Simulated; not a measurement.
# What other settings do to the phonons of TiSi (model cell, started as zinc blende), part 2 of 2

Which inputs matter for the phonons of TiSi (model cell, started as zinc blende), and which break the run?

DFT PBEsol, scalar-relativistic, plane waves, PAW.

So far, highest frequency on the path or at a solved wavevector (cm⁻¹): step 3 (response at finite wavevector) 364.

The structure was built from a prototype and need not be the compound's stable phase.

### Step 4. Test: the unrelaxed cell

The change under test: the unrelaxed cell. Away from rest the second derivatives are not those of a minimum. Against the base run the input also has a 2×2×2 q mesh and a cap on SCF iterations.

The input, input.yaml:

```yaml
crystal:
  lattice:
    - [0.0, 2.77324, 2.77324]
    - [2.77324, 0.0, 2.77324]
    - [2.77324, 2.77324, 0.0]
  atoms:
    - { symbol: Ti, position: [0.0, 0.0, 0.0] }
    - { symbol: Si, position: [0.25, 0.25, 0.25] }
kpoints:
  mp_grid: { grid: [12, 12, 12] }
hamiltonian:
  xc: pbesol
scf:
  occupations: { method: gaussian, width: 0.1 }
  max_iter: 50
output:
  eigenvalues: true
phonons:
  method: dfpt
  qmesh: [2, 2, 2]
  temperatures: { t_max: 1000, t_step: 50 }
  qpath:
    path:
      - [[0.0, 0.0, 0.0], [-0.5, -0.5, 0.0], [-0.375, -0.375, 0.25]]
      - [[-0.375, 0.0, 0.375], [0.0, 0.0, 0.0], [0.0, 0.0, 0.5], [-0.5, -0.25, 0.25], [-0.5, -0.5, 0.0]]
    npoints: 10
```

Command:

```bash
$ dft run input.yaml --threads 4 --pin off --max-ram 7168MiB --backend cpu --events-out ev --progress --plain --runs-dir out
```

Numbers of over 12 decimals in the logs are rounded to 6 here.

What it wrote:

```text
[...]
Crystal: 2 atoms, lattice volume = 42.657 Å³
Basis set: ecut = 420 eV, 869 PW (Γ), exchange–correlation on 54×54×54 points (8 copies of the dense FFT grid, shifted against one another)
Bands: 12, of which v1, the nominal top of the filled ones, is band 8 counted from 1 (7 counted from 0)
Symmetry: 24 space group operations
k-points: 72 of 1728 (time reversal used)
[...]
SCF iter   1: F=—  HF=-3093.957219 eV  |F-HF|=—  |Δ(HF+E_count)|=         —  Δρ=7.28e-3  dr2=2.73e-2  ethr=1.77e-3  ⟨swp⟩=5.2  Hψ=4942  notcnv=0
[...]
SCF iter   9: F=-3093.953669 eV  HF=-3093.953669 eV  |F-HF|=1.82e-12  |Δ(HF+E_count)|=  7.73e-12  Δρ=8.22e-8  dr2=4.15e-12  ethr=1.00e-12  ⟨swp⟩=5.0  Hψ=3200  notcnv=0
SCF 1 converged in 9 iterations: F = -3093.953669 eV  dr2 = 4.15e-12
[...]
SCF iter   7: F=-3093.953669 eV  HF=-3093.953669 eV  |F-HF|=0.00e0  |Δ(HF+E_count)|=  9.09e-13  Δρ=6.13e-9  dr2=1.59e-14  ethr=1.00e-12  ⟨swp⟩=1.0  Hψ=2016  notcnv=0
SCF 2 converged in 7 iterations: F = -3093.953669 eV  dr2 = 1.59e-14
phonons: the bands overlap, so this run is a metal and interpolates without the dipole-dipole term. If the crystal is really an insulator or semiconductor, its LO-TO splitting is missing
[...]
WARN: eigensolver did not converge in 2 slots of this pass, the one above among them; of largest residual over every band (k=22): 1 band(s) unlocked (lowest unlocked band 11, counted from 0; max residual 2.95e-5 eV among the unlocked bands, 2.95e-5 eV over every band); of lowest unlocked band (k=1): band 11
[...]
SCF converged after 9 iterations
Free energy (F): -3093.953669 eV
[...]
Internal energy: -3093.950958 eV  (E = F + TS)
E sigma→0 (E₀):  -3093.952313 eV
Entropy (-TS):   -0.002710 eV (-1.355 meV/atom)
Fermi energy:    7.110935 eV
[...]
--- Band table (eV; the first three rows and the last of 72) ---
  k-point 0: bands = [... 4 lower, -1.2502, 5.9964, 5.9964, 5.9964, 8.2147, 8.2147, 13.4538, 14.0307]
  k-point 1: bands = [... 4 lower, -1.1635, 5.8888, 6.0287, 6.0287, 8.1920, 8.1920, 13.0082, 13.8547]
  k-point 2: bands = [... 4 lower, -0.9123, 5.6008, 6.1107, 6.1107, 8.1531, 8.1531, 11.8532, 13.4517]
  k-point 71: bands = [... 4 lower, 1.1438, 4.9218, 5.7513, 6.7641, 7.2859, 8.2680, 8.9383, 9.6073]
[...]
ASR residual: 2.458e-5 → 0.000e0 eV/Å²; symmetrization residual: 4.897e-6 eV/Å²
  ASR residual per site (eV/Å²): 2.46e-5 1.16e-5
  Γ frequencies (cm⁻¹): 0.00 0.00 0.00 364.70 364.70 364.70
--- Phonons (arbitrary-q DFPT): 3 irreducible q on the 2×2×2 mesh ---
[...]
interpolated dispersion: 62 rows × 6 modes
[...]
```

Elapsed: 25 s, on 4 threads of Arm Neoverse V2, shared host; peak memory 0.87 GiB.

The run finished. A setting was moved off its sound value on purpose, so it serves as a test and not as the result.

The fault put into the input: phonons at the unrelaxed input cell.

### Step 5. Test: a typed displacement of 0.0005 Å

The change under test: a typed displacement of 0.0005 Å. A short step drowns in force noise and a long one picks up anharmonic terms. Against the base run the input also has finite displacements, to which this key belongs, in place of linear response, in a 2×2×2 supercell.

Edit input.yaml of step 4 so:

```diff
@@ -2,5 +2,5 @@
   lattice:
-    - [0.0, 2.77324, 2.77324]
-    - [2.77324, 0.0, 2.77324]
-    - [2.77324, 2.77324, 0.0]
+    - [0.0, 2.8603676107, 2.8603676107]
+    - [2.8603676107, 0.0, 2.8603676107]
+    - [2.8603676107, 2.8603676107, 0.0]
   atoms:
@@ -14,3 +14,2 @@
   occupations: { method: gaussian, width: 0.1 }
-  max_iter: 50
 output:
@@ -18,4 +17,4 @@
 phonons:
-  method: dfpt
-  qmesh: [2, 2, 2]
+  method: fd
+  supercell: [2, 2, 2]
   temperatures: { t_max: 1000, t_step: 50 }
@@ -26 +25,2 @@
     npoints: 10
+  amplitude: 0.0005
```

What it wrote:

```text
[...]
Crystal: 16 atoms, lattice volume = 374.443 Å³
Basis set: ecut = 420 eV, 7391 PW (Γ), exchange–correlation on 120×120×120 points (8 copies of the dense FFT grid, shifted against one another)
Bands: 88, of which v1, the nominal top of the filled ones, is band 64 counted from 1 (63 counted from 0)
Symmetry: 192 space group operations
k-points: 16 of 216 (time reversal used)
[...]
SCF iter   1: F=—  HF=-24752.311370 eV  |F-HF|=—  |Δ(HF+E_count)|=         —  Δρ=1.98e-8  dr2=1.37e-12  ethr=1.00e-12  ⟨swp⟩=3.0  Hψ=3515  notcnv=0
[...]
SCF iter   2: F=-24752.311370 eV  HF=-24752.311370 eV  |F-HF|=0.00e0  |Δ(HF+E_count)|=  1.46e-11  Δρ=1.03e-8  dr2=3.81e-13  ethr=1.00e-12  ⟨swp⟩=4.1  Hψ=3841  notcnv=0
SCF 1 converged in 2 iterations: F = -24752.311370 eV  dr2 = 3.81e-13
[...]
Crystal: 2 atoms, lattice volume = 46.805 Å³
Basis set: ecut = 420 eV, 941 PW (Γ), exchange–correlation on 60×60×60 points (8 copies of the dense FFT grid, shifted against one another)
Bands: 12, of which v1, the nominal top of the filled ones, is band 8 counted from 1 (7 counted from 0)
Symmetry: 24 space group operations
k-points: 72 of 1728 (time reversal used)
[...]
SCF iter   6: F=-3094.038921 eV  HF=-3094.038921 eV  |F-HF|=0.00e0  |Δ(HF+E_count)|=  9.09e-13  Δρ=2.78e-8  dr2=2.70e-13  ethr=1.00e-12  ⟨swp⟩=1.0  Hψ=2016  notcnv=0
SCF 2 converged in 6 iterations: F = -3094.038921 eV  dr2 = 2.70e-13
[...]
k-points: 280 of 1728 (irreducible under 4 space group operations, time reversal used)
[...]
SCF iter   7: F=-3094.038311 eV  HF=-3094.038311 eV  |F-HF|=9.09e-13  |Δ(HF+E_count)|=  1.96e-11  Δρ=4.91e-8  dr2=7.78e-13  ethr=1.00e-12  ⟨swp⟩=3.0  Hψ=10693  notcnv=0
SCF 3 converged in 7 iterations: F = -3094.038311 eV  dr2 = 7.78e-13
[...]
Bands: 9, of which v1, the nominal top of the filled ones, is band 8 counted from 1 (7 counted from 0)
k-points: 280
[...]
Eigensolver: Dense (280 Hₖ)
SCF iter   1: F=—  HF=-3094.037050 eV  |F-HF|=—  |Δ(HF+E_count)|=         —  Δρ=6.12e-5  dr2=9.58e-7  ethr=1.00e-1
[...]
SCF iter   4: F=-3094.037050 eV  HF=-3094.037050 eV  |F-HF|=2.16e-9  |Δ(HF+E_count)|=   2.23e-7  Δρ=7.71e-6  dr2=1.09e-8  ethr=4.09e-9
SCF 1 converged in 4 iterations: F = -3094.037050 eV  dr2 = 1.09e-8
[...]
Symmetry: 4 space group operations
k-points: 46 of 216 (time reversal used)
[...]
SCF iter   8: F=-24752.311369 eV  HF=-24752.311369 eV  |F-HF|=7.28e-12  |Δ(HF+E_count)|=  3.64e-12  Δρ=4.94e-9  dr2=1.74e-13  ethr=1.00e-12  ⟨swp⟩=4.7  Hψ=11755  notcnv=0
SCF 2 converged in 8 iterations: F = -24752.311369 eV  dr2 = 1.74e-13
[...]
SCF iter   8: F=-24752.311369 eV  HF=-24752.311369 eV  |F-HF|=0.00e0  |Δ(HF+E_count)|=  3.64e-12  Δρ=5.75e-9  dr2=2.07e-13  ethr=1.00e-12  ⟨swp⟩=3.0  Hψ=13561  notcnv=0
SCF 3 converged in 8 iterations: F = -24752.311369 eV  dr2 = 2.07e-13
SCF converged after 2 iterations
Free energy (F): -24752.311370 eV
[...]
Internal energy: -24752.296061 eV  (E = F + TS)
E sigma→0 (E₀):  -24752.303715 eV
Entropy (-TS):   -0.015309 eV (-0.957 meV/atom)
Fermi energy:    6.169634 eV
[...]
--- Band table (eV; the first three rows and the last of 16) ---
  k-point 0: bands = [... 60 lower, 6.1515, 6.1515, 6.1515, 6.1515, 6.1939, 6.1939, 6.1939, 7.1996, ... 20 higher]
  k-point 1: bands = [... 60 lower, 5.9318, 6.0841, 6.0841, 6.0841, 6.2801, 6.2801, 6.2801, 7.1812, ... 20 higher]
  k-point 2: bands = [... 60 lower, 5.5643, 5.9195, 5.9195, 5.9195, 6.5118, 6.5118, 6.5118, 7.1468, ... 20 higher]
  k-point 15: bands = [... 60 lower, 5.7554, 5.7554, 5.9079, 5.9079, 6.4697, 6.4697, 6.6918, 6.6918, ... 20 higher]
--- Phonons: 2 displaced members + reference (amplitude 0.0005 Å, Σ member SCF iterations 16) ---
  symmetry images taken by strict's conditions (phonons.symmetry_images: auto; settled by no image being taken that strict refuses)
  ASR residual: 1.033e-4 → 0.000e0 eV/Å²; symmetrization residual: 1.361e-5 eV/Å²
  largest component of a force at the reference: 3.6e-17 eV/Å
  ASR residual per site (eV/Å²): 1.03e-4 1.38e-5
  Γ frequencies (cm⁻¹): 0.00 0.00 0.00 324.10 324.10 324.10
[...]
ε∞ (high-frequency dielectric tensor):
       89.398913    -0.000000     0.000000
       -0.000000    89.398913    -0.000000
        0.000000    -0.000000    89.398913
[...]
Born effective charges Z* (e; rows j = field, columns β = displacement):
    site 0:
         6.18513   -0.00000    0.00000
        -0.00000    6.18513    0.00000
        -0.00000    0.00000    6.18513
    site 1:
        -6.18513    0.00000   -0.00000
         0.00000   -6.18513   -0.00000
         0.00000   -0.00000   -6.18513
  Z* charge neutrality: 3.245e-4 e pre-enforcement
[...]
optical modes at Γ without the LO–TO term, one row a degenerate level:
      ω (cm⁻¹)  modes    IR ((D/Å)²/amu)
        324.10      3           149.5925
  optical modes at Γ + LO–TO along q̂ = [1.0000, 0.0000, 0.0000]:
      ω (cm⁻¹)  modes    IR ((D/Å)²/amu)
        324.10      2            99.7283
        361.19      1            49.8642
  optical modes at Γ + LO–TO along q̂ = [0.0000, 1.0000, 0.0000]:
      ω (cm⁻¹)  modes    IR ((D/Å)²/amu)
        324.10      2            99.7283
        361.19      1            49.8642
  optical modes at Γ + LO–TO along q̂ = [0.0000, 0.0000, 1.0000]:
      ω (cm⁻¹)  modes    IR ((D/Å)²/amu)
        324.10      2            99.7283
        361.19      1            49.8642
[...]
```

It took 79 s on 4 threads; peak memory 2.1 GiB; 5.1 min of CPU time.

This step gave:

- atoms in the supercell: 16
- sum-rule residual before enforcement: 1.03e-4 eV/Å²
- miss of the charge sum rule: 3.25e-4 e
- estimated error of the dielectric tensor: 0.3631
- estimated error of the Born charges: 0.03317 e
- lowest frequency on the path: -89.82 cm⁻¹
- highest frequency on the path or at a solved wavevector: 361.2 cm⁻¹
- mean high-frequency dielectric constant: 89.40
- largest Born charge (third of the trace): 6.185 e
- top of the zone-centre spectrum with the field: 361.2 cm⁻¹

Without the LO-TO term. Patterns of degenerate modes are one choice out of their space. Modes at Γ, with each element's share of the kinetic energy:

```
mode  frequency (cm⁻¹)  symmetry  Ti %  Si %
   1               0.0  acoustic    63    37
   2               0.0  acoustic    63    37
   3               0.0  acoustic    63    37
   4             324.1        T2    37    63
   5             324.1        T2    37    63
   6             324.1        T2    37    63
```

With finite displacements and a typed displacement of 0.0005 Å in place of linear response, the modes at Γ move by less than 0.1 cm⁻¹.

### Step 6. Test: Gaussian smearing 0.01 eV

The change under test: Gaussian smearing 0.01 eV. Smearing changes how the states near the Fermi level or the gap screen a displacement. Against the base run the input also has a 2×2×2 q mesh.

Edit input.yaml of step 5 so:

```diff
@@ -13,3 +13,3 @@
 scf:
-  occupations: { method: gaussian, width: 0.1 }
+  occupations: { method: gaussian, width: 0.01 }
 output:
@@ -17,4 +17,4 @@
 phonons:
-  method: fd
-  supercell: [2, 2, 2]
+  method: dfpt
+  qmesh: [2, 2, 2]
   temperatures: { t_max: 1000, t_step: 50 }
@@ -25,2 +25 @@
     npoints: 10
-  amplitude: 0.0005
```

What it wrote:

```text
[...]
Crystal: 2 atoms, lattice volume = 46.805 Å³
Basis set: ecut = 420 eV, 941 PW (Γ), exchange–correlation on 60×60×60 points (8 copies of the dense FFT grid, shifted against one another)
Bands: 12, of which v1, the nominal top of the filled ones, is band 8 counted from 1 (7 counted from 0)
Symmetry: 24 space group operations
k-points: 72 of 1728 (time reversal used)
[...]
SCF iter   1: F=—  HF=-3094.042825 eV  |F-HF|=—  |Δ(HF+E_count)|=         —  Δρ=7.99e-3  dr2=3.75e-2  ethr=1.77e-3  ⟨swp⟩=6.1  Hψ=5125  notcnv=0
[...]
SCF iter   7: F=-3094.038311 eV  HF=-3094.038311 eV  |F-HF|=6.37e-12  |Δ(HF+E_count)|=  9.09e-13  Δρ=1.44e-7  dr2=8.55e-12  ethr=1.00e-12  ⟨swp⟩=5.4  Hψ=3195  notcnv=0
SCF 1 converged in 7 iterations: F = -3094.038311 eV  dr2 = 8.55e-12
[...]
SCF iter   9: F=-3094.038311 eV  HF=-3094.038311 eV  |F-HF|=4.55e-13  |Δ(HF+E_count)|=  9.09e-13  Δρ=6.00e-10  dr2=1.50e-16  ethr=1.00e-12  ⟨swp⟩=1.0  Hψ=2016  notcnv=0
SCF 2 converged in 9 iterations: F = -3094.038311 eV  dr2 = 1.50e-16
k-points: 280 of 1728 (irreducible under 4 space group operations, time reversal used)
[...]
SCF iter   3: F=-3094.038311 eV  HF=-3094.038311 eV  |F-HF|=2.09e-11  |Δ(HF+E_count)|=  1.14e-11  Δρ=1.85e-7  dr2=2.30e-11  ethr=1.00e-12  ⟨swp⟩=1.0  Hψ=8559  notcnv=0
SCF 3 converged in 3 iterations: F = -3094.038311 eV  dr2 = 2.30e-11
[...]
Bands: 9, of which v1, the nominal top of the filled ones, is band 8 counted from 1 (7 counted from 0)
k-points: 280
[...]
Eigensolver: Dense (280 Hₖ)
SCF iter   1: F=—  HF=-3094.037050 eV  |F-HF|=—  |Δ(HF+E_count)|=         —  Δρ=6.12e-5  dr2=9.58e-7  ethr=1.00e-1
[...]
SCF iter   4: F=-3094.037050 eV  HF=-3094.037050 eV  |F-HF|=2.19e-9  |Δ(HF+E_count)|=   2.21e-7  Δρ=7.71e-6  dr2=1.09e-8  ethr=4.16e-9
SCF 1 converged in 4 iterations: F = -3094.037050 eV  dr2 = 1.09e-8
[...]
SCF converged after 7 iterations
Free energy (F): -3094.038311 eV
[...]
Internal energy: -3094.038310 eV  (E = F + TS)
E sigma→0 (E₀):  -3094.038311 eV
Entropy (-TS):   -0.000000 eV (-0.000 meV/atom)
Fermi energy:    6.173868 eV
[...]
--- Band table (eV; the first three rows and the last of 72) ---
  k-point 0: bands = [... 4 lower, -1.8627, 5.1557, 5.1557, 5.1557, 7.1991, 7.1991, 11.9202, 12.5187]
  k-point 1: bands = [... 4 lower, -1.7847, 5.0530, 5.1840, 5.1840, 7.1806, 7.1806, 11.5263, 12.3350]
  k-point 2: bands = [... 4 lower, -1.5591, 4.7781, 5.2563, 5.2563, 7.1490, 7.1490, 10.4720, 11.9355]
  k-point 71: bands = [... 4 lower, 0.2607, 4.2143, 4.8166, 5.9007, 6.3166, 7.2141, 7.7923, 8.4052]
[...]
ASR residual: 5.715e-5 → 0.000e0 eV/Å²; symmetrization residual: 4.970e-6 eV/Å²
  ASR residual per site (eV/Å²): 5.71e-5 2.41e-5
  Γ frequencies (cm⁻¹): 0.00 0.00 0.00 322.25 322.25 322.25
[...]
ε∞ (high-frequency dielectric tensor):
       89.398787    -0.000000     0.000000
       -0.000000    89.398787    -0.000000
        0.000000    -0.000000    89.398787
[...]
Born effective charges Z* (e; rows j = field, columns β = displacement):
    site 0:
         6.18513    0.00000    0.00000
         0.00000    6.18513    0.00000
        -0.00000    0.00000    6.18513
    site 1:
        -6.18513   -0.00000   -0.00000
        -0.00000   -6.18513   -0.00000
         0.00000   -0.00000   -6.18513
  Z* charge neutrality: 3.246e-4 e pre-enforcement
[...]
optical modes at Γ without the LO–TO term, one row a degenerate level:
      ω (cm⁻¹)  modes    IR ((D/Å)²/amu)
        322.25      3           149.5924
  optical modes at Γ + LO–TO along q̂ = [1.0000, 0.0000, 0.0000]:
      ω (cm⁻¹)  modes    IR ((D/Å)²/amu)
        322.25      2            99.7283
        359.53      1            49.8641
  optical modes at Γ + LO–TO along q̂ = [0.0000, 1.0000, 0.0000]:
      ω (cm⁻¹)  modes    IR ((D/Å)²/amu)
        322.25      2            99.7283
        359.53      1            49.8641
  optical modes at Γ + LO–TO along q̂ = [0.0000, 0.0000, 1.0000]:
      ω (cm⁻¹)  modes    IR ((D/Å)²/amu)
        322.25      2            99.7283
        359.53      1            49.8641
--- Phonons (arbitrary-q DFPT): 3 irreducible q on the 2×2×2 mesh ---
[...]
interpolated dispersion: 63 rows × 6 modes
[...]
```

Run time: 44 s. Hardware: 4 threads; peak memory 1.1 GiB.

This step gave:

```
gap on the k-mesh                                       : 0.04087 eV
sum-rule residual before enforcement                    : 5.71e-5 eV/Å²
lowest frequency on the path                            : -88.18 cm⁻¹
highest frequency on the path or at a solved wavevector : 359.5 cm⁻¹
highest optical mode at the zone centre (no LO-TO term) : 322.2 cm⁻¹
lowest optical zone-centre mode                         : 322.2 cm⁻¹
top of the zone-centre spectrum with the field          : 359.5 cm⁻¹
lowest mode on the q mesh (acoustic modes at Γ apart)   : -88.18 cm⁻¹
```

Frequencies (cm⁻¹) solved at each irreducible wavevector; negative means imaginary. Frequencies by wavevector, by row:

```
q in reciprocal lattice units  star  mode 1  mode 2  mode 3  mode 4  mode 5  mode 6
                        0 0 0     1       0       0       0   322.2   322.2   322.2
                     0 0 -0.5     4   -60.8   -60.8   149.7   335.4   335.9   335.9
                  0 -0.5 -0.5     3   -88.2   -88.2     219   282.8   307.9   307.9
```

Without the LO-TO term. Patterns of degenerate modes are one choice out of their space. Modes at Γ, with each element's share of the kinetic energy:

```
mode  frequency (cm⁻¹)  symmetry  Ti %  Si %
   1               0.0  acoustic    63    37
   2               0.0  acoustic    63    37
   3               0.0  acoustic    63    37
   4             322.2        T2    37    63
   5             322.2        T2    37    63
   6             322.2        T2    37    63
```

With Gaussian smearing 0.01 eV the modes at Γ move by up to 1.9 cm⁻¹.

### Step 7. Outcome

| Quantity | Value |
| --- | --- |
| highest optical mode at the zone centre (no LO-TO term), base | 324 cm⁻¹ |
| lowest optical zone-centre mode, base | 324 cm⁻¹ |
| highest optical mode at the zone centre (no LO-TO term), a typed displacement of 0.0005 Å | 324 cm⁻¹ |
| lowest optical zone-centre mode, a typed displacement of 0.0005 Å | 324 cm⁻¹ |
| highest optical mode at the zone centre (no LO-TO term), Gaussian smearing 0.01 eV | 322 cm⁻¹ |
| lowest optical zone-centre mode, Gaussian smearing 0.01 eV | 322 cm⁻¹ |

Of the tests that ran, the largest move (40.6 cm⁻¹) comes with the unrelaxed cell. With the unrelaxed cell the modes at Γ move by up to 40.6 cm⁻¹, and the result is not to be trusted. With finite displacements and a typed displacement of 0.0005 Å in place of linear response, the modes at Γ move by less than 0.1 cm⁻¹. With Gaussian smearing 0.01 eV the modes at Γ move by up to 1.9 cm⁻¹. The base run itself has imaginary modes: it ran to its end, but the structure is not a minimum. With no gap, or one that is small against the smearing, the frequencies hang on the k mesh and the smearing, most of all near Kohn anomalies. The program warns that the interpolation holds no quadrupole term, so branches close to Γ can be off in this crystal. So large a dielectric constant goes with a nearly closed gap, and the tensors of the field response are rough. A phonon run warned that its eigensolver left some bands unconverged in a pass. The starting cell was built on a prototype and not taken from a measurement, so the phase need not exist. These are harmonic frequencies at zero temperature: anharmonic shifts, linewidths and thermal expansion are left out.

[Logs are printed without paths, hosts, clocks, repeated set-up lines and the standing remarks that a program may print on its own settings, such as how far it seeks lower states.]

[Hosts, paths, dates, database ids (printed as entryN), source tags and the programs' standing remarks are cut or masked in the printed files.]
